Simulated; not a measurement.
# OCH3 on Zr(0001), hcp start, 2x2 cell: work function, bands and core levels

What would XPS and UPS show for OCH3 on Zr(0001), hcp start, 2x2 cell?

Method: DFT, PBE, plane-wave PAW, default files, scalar-relativistic.

Report form: the programs' logs are mostly left out.

### Step 1. Starting point

The cell holds 4 atoms: 4 Zr. Cell: a = 3.230 Å, b = 3.230 Å, c = 22.755 Å, α = 90.0°, β = 90.0°, γ = 60.0°. It derives from Zr. Vacuum lies along c.

### Step 2. The clean face

The clean face is the reference for what the added atoms change.

File input.yaml:

```yaml
crystal:
  lattice:
    - [3.23, 0.0, 0.0]
    - [1.615, 2.7972620542, 0.0]
    - [0.0, 0.0, 22.755]
  atoms:
    - { symbol: Zr, position: [0.0, 0.0, 0.670402109] }
    - { symbol: Zr, position: [0.666666667, 0.666666667, 0.556800703] }
    - { symbol: Zr, position: [0.0, 0.0, 0.443199297] }
    - { symbol: Zr, position: [0.666666667, 0.666666667, 0.329597891] }
kpoints:
  mp_grid: { grid: [18, 18, 1] }
scf:
  occupations: { method: fermi_dirac, width: 0.05 }
  n_extra_bands: 12
hamiltonian:
  xc: pbe
  pseudopotentials: { kind: paw }
output:
  forces: true
  write_potential: true
  volumetric_format: []
  dos:
    projected: true
    de: 0.05
    e_range: [-30, 12]
    method: { smearing: { sigma: 0.1, scheme: gaussian } }
efield:
  axis: 3
  dipole_correction: true
relax:
  f_tol: 0.03
  max_steps: 50
  constraints: [{ sites: [2, 3] }]
```

Launch:

```console
dft run input.yaml --threads 8 --pin off --max-ram 20480MiB --backend cpu --events-out ev --progress --plain --runs-dir out
```

Wall time 3.9 s (8 threads of AMD EPYC 9R45, shared host); peak memory 0.9 GiB; 24 s of CPU time.

Relaxation path:

| step | energy less that of the first step (eV) | largest force component (eV/Å) |
| --- | --- | --- |
| 1 | 0.0000 | 0.6210 |
| 2 | -0.0241 | 0.5316 |
| 3 | -0.0446 | 0.0689 |
| 4 | -0.0452 | 0.0247 |

Forces are held to the 6 operations that the run works with; a distortion that breaks them can't arise in this run.

The atoms that moved most (Å):

```csv
atom,dx,dy,dz,length
Zr2,0.000,0.000,0.090,0.090
Zr1,0.000,0.000,-0.063,0.063
```

This step gave:

- free energy: -16733.4937 eV
- energy at zero smearing: -16733.4638 eV
- smearing term TS: 0.05965 eV
- Fermi energy: 4.186 eV
- symmetry operations: 6
- zero of energy: Fermi level
- share of occupied states in no projected shell: 0.0069 of the occupied states in the window
- DOS at the Fermi level: 7.377 states/eV/cell
- work function, upper face: 4.159 eV
- work function, lower face: 4.181 eV

Maxima picked by a test of local sharpness, so broad peaks and shoulders can be missing; peaks within 0.45 eV of a curve's cut are left out. Valence peaks, by row:

| photon energy (eV) | binding energy (eV) | height (% of the maximum within 13 eV) | main shell | its share (%) |
| --- | --- | --- | --- | --- |
| 21.2 | 1.95 | 67.76 | Zr 4d | 99.71 |
| 21.2 | 0.8 | 100 | Zr 4d | 99.75 |
| 21.2 | 0.15 | 81.29 | Zr 4d | 99.7 |
| 60 | 26.8 | 310.6 | Zr 4p | 99.51 |
| 60 | 2 | 69.93 | Zr 4d | 92.38 |
| 60 | 0.8 | 100 | Zr 4d | 95.6 |
| 60 | 0.15 | 84.07 | Zr 4d | 95.78 |
| 100 | 26.8 | 415.2 | Zr 4p | 99.44 |
| 100 | 2.15 | 79.49 | Zr 4d | 66.06 |
| 100 | 0.8 | 100 | Zr 4d | 81.48 |
| 100 | 0.15 | 82.65 | Zr 4d | 81.95 |
| 1487 | 26.8 | 712.4 | Zr 4p | 99.78 |
| 1487 | 2 | 70.56 | Zr 4d | 88.73 |
| 1487 | 0.8 | 100 | Zr 4d | 93.54 |
| 1487 | 0.15 | 81.08 | Zr 4d | 93.13 |
| 9252 | 26.8 | 1971 | Zr 4p | 99.8 |
| 9252 | 2.5 | 100 | Zr 5s | 80.05 |
| 9252 | 0.8 | 84.85 | Zr 5s | 50.94 |
| 9252 | 0.15 | 70.06 | Zr 5s | 50.83 |

The planar mean, electrostatic potential oscillates, so the rows of the table below give means over windows of 1 Å about each position, cut where the curve ends. Its maxima inside the range that stand out by 2 % of the span (Å: eV): 8.8: -0.0689, 11.4: 0.223, 13.9: -1.02. Its minima: 7.5: -18.1, 10.1: -17.9, 12.8: -17.8, 15.2: -18.1.

From the Fermi level. Planar mean, electrostatic potential against z; means over each step:

| z (Å) | planar mean, electrostatic potential (eV) |
| --- | --- |
| 0 | 4.17 |
| 1 | 4.18 |
| 2 | 4.18 |
| 3 | 4.18 |
| 4 | 4.15 |
| 5 | 3.85 |
| 6 | 1.57 |
| 7 | -10.9 |
| 8 | -10.5 |
| 9 | -2.32 |
| 10 | -15.2 |
| 11 | -3.98 |
| 12 | -6.20 |
| 13 | -14.0 |
| 14 | -2.70 |
| 15 | -14.7 |
| 16 | -5.74 |
| 17 | 2.77 |
| 18 | 3.99 |
| 19 | 4.14 |
| 20 | 4.16 |
| 21 | 4.16 |
| 22 | 4.16 |

The spectra weight each projected shell by its atomic cross section (Dirac–Hartree–Slater) and angular factor, for linear light with the analyser at 30° from the polarisation. Broadening, on top of any smearing of the DOS itself: a Gaussian of 0.15 eV and a Lorentzian of 0.1 eV plus 0.05 times the binding energy (full widths), Fermi edge at 77 K. Each atom is damped by exp[−depth/(λ cos θ)], θ = 30° from the normal, λ from the universal curve. Curves are cut 10 eV under the photon energy, above any shell that the free atom's threshold puts out of reach, or at the lower edge of the window: 11.2 eV at 21.2 eV, 29.1 eV at 60 eV, 29.1 eV at 100 eV, 29.1 eV at 1486.7 eV and 29.1 eV at 9251.7 eV. Dipole terms alone, which is rough above 3 keV; no background, satellites or final-state effects.

How the area divides among the shells (%):

```
shell  21.2 eV  60 eV  100 eV  1486.7 eV  9251.7 eV
Zr 5s      0.3    2.1     7.1        1.4        4.7
Zr 4p      0.0   76.7    78.9       88.3       93.6
Zr 4d     99.6   21.2    13.9       10.2        1.6
```

At the Fermi level the DOS is 7.38 states/eV a cell, and on the broadened curves Zr 4d holds 86 % of the total there.

### Step 3. Relaxation

System of this step: Zr16H3CO. The cell holds 21 atoms: 3 H, 1 C, 1 O and 16 Zr. Its edges and angles: a = 6.460 Å, b = 6.460 Å, c = 25.705 Å, α = 90.0°, β = 90.0°, γ = 60.0°. It derives from Zr. How the cell was made: adsorbate; added: OCH3; site: hcp; coverage 0.25 monolayer; cell: 2x2; on one face. Regions: ad, 5 atoms (3 H, 1 C and 1 O); L1, 4 atoms (4 Zr); L2, 4 atoms (4 Zr); L3, 4 atoms (4 Zr); rest, 4 atoms (4 Zr). Vacuum lies along c.

Levels and vacuum steps follow bond lengths, so the atoms are relaxed first. 8 atoms are held to stand for the bulk. A dipole correction cancels the field between unlike faces.

File input.yaml:

```yaml
crystal:
  lattice:
    - [6.46, 0.0, 0.0]
    - [3.23, 5.5945241084, 0.0]
    - [0.0, 0.0, 25.705]
  atoms:
    - { symbol: H, position: [0.492880437, 0.333333333, 0.708227971] }
    - { symbol: H, position: [0.175184489, 0.492417463, 0.708227971] }
    - { symbol: H, position: [0.336205171, 0.174249203, 0.708227971] }
    - { symbol: C, position: [0.334219195, 0.333333333, 0.693444855] }
    - { symbol: O, position: [0.335850916, 0.333333333, 0.638202684] }
    - { symbol: Zr, position: [0.0, 0.0, 0.593464307] }
    - { symbol: Zr, position: [0.5, 0.0, 0.593464307] }
    - { symbol: Zr, position: [0.0, 0.5, 0.593464307] }
    - { symbol: Zr, position: [0.5, 0.5, 0.593464307] }
    - { symbol: Zr, position: [0.833333333, 0.333333333, 0.492900214] }
    - { symbol: Zr, position: [0.333333333, 0.333333333, 0.492900214] }
    - { symbol: Zr, position: [0.833333333, 0.833333333, 0.492900214] }
    - { symbol: Zr, position: [0.333333333, 0.833333333, 0.492900214] }
    - { symbol: Zr, position: [0.0, 0.0, 0.392336121] }
    - { symbol: Zr, position: [0.5, 0.0, 0.392336121] }
    - { symbol: Zr, position: [0.0, 0.5, 0.392336121] }
    - { symbol: Zr, position: [0.5, 0.5, 0.392336121] }
    - { symbol: Zr, position: [0.833333333, 0.333333333, 0.291772029] }
    - { symbol: Zr, position: [0.333333333, 0.333333333, 0.291772029] }
    - { symbol: Zr, position: [0.833333333, 0.833333333, 0.291772029] }
    - { symbol: Zr, position: [0.333333333, 0.833333333, 0.291772029] }
kpoints:
  mp_grid: { grid: [6, 6, 1] }
scf:
  occupations: { method: fermi_dirac, width: 0.05 }
  n_extra_bands: 16
hamiltonian:
  xc: pbe
  pseudopotentials: { kind: paw }
output:
  forces: true
  write_potential: true
  volumetric_format: []
efield:
  axis: 3
  dipole_correction: true
relax:
  f_tol: 0.03
  max_steps: 45
  constraints: [{ sites: [13, 14, 15, 16, 17, 18, 19, 20] }]
```

The job ended after 51 s (8 threads; peak memory 4.7 GiB).

This run has no spin polarisation although its electron count is odd.

The steps of the relaxation:

| step | energy less that of the first step (eV) | largest force component (eV/Å) |
| --- | --- | --- |
| 1 | 0.0000 | 1.0715 |
| 2 | -0.2845 | 0.3883 |
| 3 | -0.3655 | 0.2336 |
| 4 | -0.3677 | 0.1918 |
| 5 | -0.3758 | 0.0102 |
| 6 | -0.3758 | 0.0094 |

The atoms that moved most (Å):

```
atom      dx      dy      dz  length
 Zr6   0.003   0.000  -0.250   0.250
  C4  -0.001   0.000   0.240   0.240
  H3  -0.014  -0.011   0.229   0.230
  H2  -0.010   0.005   0.229   0.230
  H1   0.010   0.004   0.229   0.229
  O5  -0.012   0.000   0.216   0.217
Zr11   0.001   0.000   0.175   0.175
Zr13   0.054  -0.030   0.053   0.081
```

Numbers from this step:

- free energy: -67802.3165 eV
- energy at zero smearing: -67802.2029 eV
- smearing term TS: 0.2272 eV
- Fermi energy: 3.859 eV
- symmetry operations: 1
- work function, upper face: 2.962 eV
- work function, lower face: 4.207 eV

The relaxation ends 18 meV an atom lower, with a largest force component of 0.0094 eV/Å on the free atoms. For the work function, upper face, step 2 gave 4.16 eV; this run, with 21 atoms, gives 2.96 eV (-29 %).

### Step 4. Bands by layer

This is the main run. States are solved along the surface zone's path and weighed by where they lie along the normal, since photoemission sees the top layers. The cell holds 4 small cells, so the bands are unfolded.

File input.yaml:

```yaml
crystal:
  lattice:
    - [6.46, 0.0, 0.0]
    - [3.23, 5.5945241084, 0.0]
    - [0.0, 0.0, 25.705]
  atoms:
    - { symbol: H, position: [0.494078522, 0.334118916, 0.7171287667] }
    - { symbol: H, position: [0.17317096, 0.493289119, 0.7171463939] }
    - { symbol: H, position: [0.334936791, 0.1723698282, 0.7171333794] }
    - { symbol: C, position: [0.3340348768, 0.3332698619, 0.7027903793] }
    - { symbol: O, position: [0.3339472026, 0.3333325402, 0.646619579] }
    - { symbol: Zr, position: [0.0004329948, -2.03076e-05, 0.5837533152] }
    - { symbol: Zr, position: [0.4989306694, 0.0022637544, 0.5954672038] }
    - { symbol: Zr, position: [0.0023968371, 0.4986704354, 0.5954821149] }
    - { symbol: Zr, position: [0.4987788363, 0.4991300911, 0.5954619884] }
    - { symbol: Zr, position: [0.8282000537, 0.344029734, 0.4950089501] }
    - { symbol: Zr, position: [0.3335365971, 0.3333451972, 0.4997101238] }
    - { symbol: Zr, position: [0.8282502892, 0.8279781854, 0.4950339394] }
    - { symbol: Zr, position: [0.3443197562, 0.827977232, 0.4949742005] }
    - { symbol: Zr, position: [0.0, 0.0, 0.392336121] }
    - { symbol: Zr, position: [0.5, 0.0, 0.392336121] }
    - { symbol: Zr, position: [0.0, 0.5, 0.392336121] }
    - { symbol: Zr, position: [0.5, 0.5, 0.392336121] }
    - { symbol: Zr, position: [0.833333333, 0.333333333, 0.291772029] }
    - { symbol: Zr, position: [0.333333333, 0.333333333, 0.291772029] }
    - { symbol: Zr, position: [0.833333333, 0.833333333, 0.291772029] }
    - { symbol: Zr, position: [0.333333333, 0.833333333, 0.291772029] }
kpoints:
  mp_grid: { grid: [6, 6, 1] }
scf:
  occupations: { method: fermi_dirac, width: 0.05 }
  n_extra_bands: 27
hamiltonian:
  xc: pbe
  pseudopotentials: { kind: paw }
output:
  forces: true
  write_potential: true
  volumetric_format: []
  efg: { contact_densities: true }
  dos:
    projected:
      site_lists:
        adsorbate: [0, 1, 2, 3, 4]
        layer_1: [5, 6, 7, 8]
        layer_2: [9, 10, 11, 12]
        layer_3: [13, 14, 15, 16]
        other_layers: [17, 18, 19, 20]
    de: 0.05
    e_range: [-30, 12]
    method: { smearing: { sigma: 0.15, scheme: gaussian } }
  eigenstates:
    kpoints:
      - [0.33333333, -0.33333333, 0.0]
      - [0.25, -0.375, 0.0]
      - [0.16666667, -0.41666667, 0.0]
      - [0.08333333, -0.45833333, 0.0]
      - [0.0, 0.5, 0.0]
      - [-0.08333333, 0.45833333, 0.0]
      # [... 29 more points ...]
      - [0.25, 0.5, 0.0]
      - [0.29166667, -0.41666667, 0.0]
    e_range: [-8.0, 4.0]
    unfold:
      supercell_matrix: [[2, 0, 0], [0, 2, 0], [0, 0, 1]]
      layers:
        axis: 3
        edges: [0.13616, 0.384167, 0.408361, 0.600557, 0.621049, 0.872757]
efield:
  axis: 3
  dipole_correction: true
```

Wall time 45 s (8 threads); peak memory 7.3 GiB.

Numbers from this step:

```
Fermi energy                                   : 3.864 eV
share of occupied states in no projected shell : 0.0074 of the occupied states in the window
DOS at the Fermi level                         : 27.40 states/eV/cell
work function, lower face                      : 4.206 eV
```

A(k,E), total over k along the path and E. Zero: Fermi level.

Ten even steps from '_' (0.0 eV⁻¹) to '@' (10.9 eV⁻¹), each cell a mean:
```
......____..==++====::......::--++--::..::::------::::......
____..::--::....--**%%%%####%%##--::::::========----::______
__....::::::::::::--++%%@@%%**==----------::::::::::::--..__
++====--------::--==++==----==++==::::::::......::::::--==++
======::......------::::----::--------::....______..::======
::------========--::..______..::::--::..____........::::--::
==========++==::..________________::::----::........::::--==
++==::......::..______________________..::::::--::::--====++
::::====::....::..________________..::::..........::----::::
______..::..__......__________....::....::--------==--..____
__________..............__........__..::::--------..________
____________......__....::::..____......____________________
______________......____________..__..______________________
________________..__....__....____..________________________
________________....____....____..__________________________
__________________..::......::....__________________________
________________________....________________________________
____________________________________________________________
____________________________________________________________
____________________________________________________________
____________________________________________________________
____________________________________________________________
```
Columns: k along the path (Å⁻¹) from 0 to 3.07; rows upwards: E (eV) from -7.7 to 1.82.

A(k,E), top over k along the path and E. Zero: Fermi level.

Ten even steps from '0' (0.00 eV⁻¹) to '9' (0.96 eV⁻¹), each cell a mean:
```
110001221100000111001222221111
111221012322222221112233222111
221111112233333222222322222222
322211112432223432223111122123
112211133357885432321111111221
222344322232122322110000000122
111112321000000012221100001111
000000000000000000011111101100
000000110000000000110111110000
000000001000000001000000000000
000000000100000110000000000000
000000000011111000000000000000
000000000000000000000000000000
000000000000000000000000000000
111111000101110110011000011111
999999988876667788998888889999
000000000000000000000000000000
000000000000000000000000000000
000000000000000000000000000000
000000000000000000000000000000
000000000000000000000000000000
000000000000000000000000000000
```
Columns: k along the path (Å⁻¹) from 0 to 3.07; rows upwards: E (eV) from -7.7 to 1.82.

A(k,E), middle over k along the path and E. Zero: Fermi level.

Values in eV⁻¹, 12 rows by 16 columns, each cell a mean:
```
0.66 0.76 0.94 1.33 2.11 2.66 2.34 2.40 2.59 1.48 1.20 1.80 1.76 1.45 0.87 0.65
0.73 0.92 1.18 1.32 1.48 2.56 3.63 3.32 1.98 1.55 1.69 1.38 1.26 1.33 0.99 0.78
1.61 1.67 1.28 1.13 1.52 1.33 0.69 0.88 1.54 1.36 0.75 0.41 0.38 0.65 1.60 1.57
2.65 2.10 2.15 1.94 0.96 0.23 0.12 0.14 0.46 1.18 1.41 1.25 1.21 1.19 1.55 2.60
2.00 2.09 1.24 1.09 0.59 0.14 0.12 0.12 0.21 0.80 1.14 1.04 1.03 1.25 2.08 1.88
0.08 0.16 0.92 0.64 0.70 0.75 0.40 0.57 0.95 0.64 1.03 1.79 1.94 1.69 0.57 0.09
0.03 0.03 0.10 0.63 0.53 0.40 0.69 0.53 0.42 0.63 0.60 0.15 0.11 0.07 0.03 0.03
0.01 0.01 0.02 0.07 0.62 0.45 0.50 0.51 0.51 0.44 0.03 0.03 0.03 0.02 0.02 0.01
0.04 0.04 0.04 0.05 0.12 0.60 0.67 0.63 0.41 0.07 0.05 0.05 0.05 0.04 0.04 0.04
0.00 0.00 0.01 0.01 0.01 0.02 0.05 0.04 0.02 0.01 0.01 0.01 0.01 0.01 0.01 0.00
0.00 0.00 0.00 0.00 0.01 0.01 0.01 0.01 0.01 0.00 0.00 0.00 0.00 0.00 0.00 0.00
0.00 0.00 0.00 0.00 0.00 0.00 0.00 0.00 0.00 0.00 0.00 0.00 0.00 0.00 0.00 0.00
```
Columns: k along the path (Å⁻¹) from 0 to 3.07; rows upwards: E (eV) from -7.7 to 1.82.

A(k,E), bottom over k along the path and E. Zero: Fermi level.

Ten even steps from '0' (0.00 eV⁻¹) to '9' (4.23 eV⁻¹), each cell a mean:
```
111001454421001354222344321111
000122002476667621113433332000
002321122247985322223211233300
775323323554335643332221223577
554310134433333343331100012345
222455543210001123210000011222
334456420000000001232111111223
442110100000000000012223223444
113321110000000001111111123221
000012011000000012112333332000
000001111110001110122223200000
000000111011111001110000000000
000000001100000120100000000000
000000000021112101000000000000
000000000100110010000000000000
000000000010001000000000000000
000000000000100000000000000000
000000000000000000000000000000
000000000000000000000000000000
000000000000000000000000000000
000000000000000000000000000000
000000000000000000000000000000
```
Columns: k along the path (Å⁻¹) from 0 to 3.07; rows upwards: E (eV) from -7.7 to 1.82.

Peaks of A(k,E) at the labelled points: for each region the eleven nearest the zero at most, each over 6 % of that point's highest, less those above the energy where the solved bands run out; weight and spread sum the levels within three half widths or 0.3 eV, so near peaks share levels. Peaks of the spectral function, the first 40 of 124 rows:

```csv
point,weight on,E (eV),A (1/eV),weight near the peak,rms spread of levels (eV)
K,total,-1.76,6.403,1.006,0.022
K,total,-1.36,12.48,3.47,0.102
K,total,-1.1,5.45,3.807,0.166
K,total,-1.02,5.049,4.039,0.218
K,total,-0.76,10.82,2.696,0.108
K,total,-0.38,1.393,0.282,0.127
K,total,-0.22,1.477,1.162,0.141
K,total,0.12,14.01,4.561,0.093
K,total,0.24,11.22,4.734,0.112
K,total,0.88,1.764,0.27,0.026
K,total,1.42,1.318,0.326,0.093
K,top,-1.8,0.114,0.028,0.048
K,top,-1.38,0.16,0.034,0.069
K,top,-1,0.202,0.096,0.141
K,top,-0.7,0.516,0.172,0.146
K,top,-0.38,0.182,0.052,0.124
K,top,-0.22,0.11,0.039,0.091
K,top,0.24,0.803,0.207,0.121
K,top,0.5,0.274,0.158,0.106
K,top,0.88,0.509,0.084,0.022
K,top,1.4,0.322,0.078,0.1
K,top,1.62,0.118,0.094,0.158
K,middle,-1.38,7.221,1.9,0.102
K,middle,-1.1,2.952,2.218,0.178
K,middle,-1.02,3.196,1.991,0.202
K,middle,-0.78,4.252,1.33,0.112
K,middle,-0.38,0.715,0.181,0.123
K,middle,-0.22,0.837,0.52,0.157
K,middle,0.1,4.8,1.43,0.098
K,middle,0.24,2.906,1.516,0.127
K,middle,0.48,0.781,0.517,0.09
K,middle,0.88,0.739,0.117,0.028
K,middle,1.42,0.641,0.168,0.094
K,bottom,-1.76,1.624,0.244,0.015
K,bottom,-1.32,4.474,1.18,0.096
K,bottom,-1.1,1.594,1.091,0.119
K,bottom,-0.76,4.75,0.809,0.067
K,bottom,0.12,8.124,2.548,0.092
K,bottom,0.24,6.291,2.56,0.094
K,bottom,1.8,1.465,0.234,0.031
```

[end of part 1 of 2]

[Logs are printed without paths, hosts, clocks, repeated set-up lines and the standing remarks that a program may print on its own settings, such as how far it seeks lower states.]

[Hosts, paths, dates, database ids (printed as entryN), source tags and the programs' standing remarks are cut or masked in the printed files.]

[Maps of the electrostatic potential energy from the program leave out the sawtooth potential of an applied field or a dipole correction, so their vacuum need not be flat; work functions include it.]
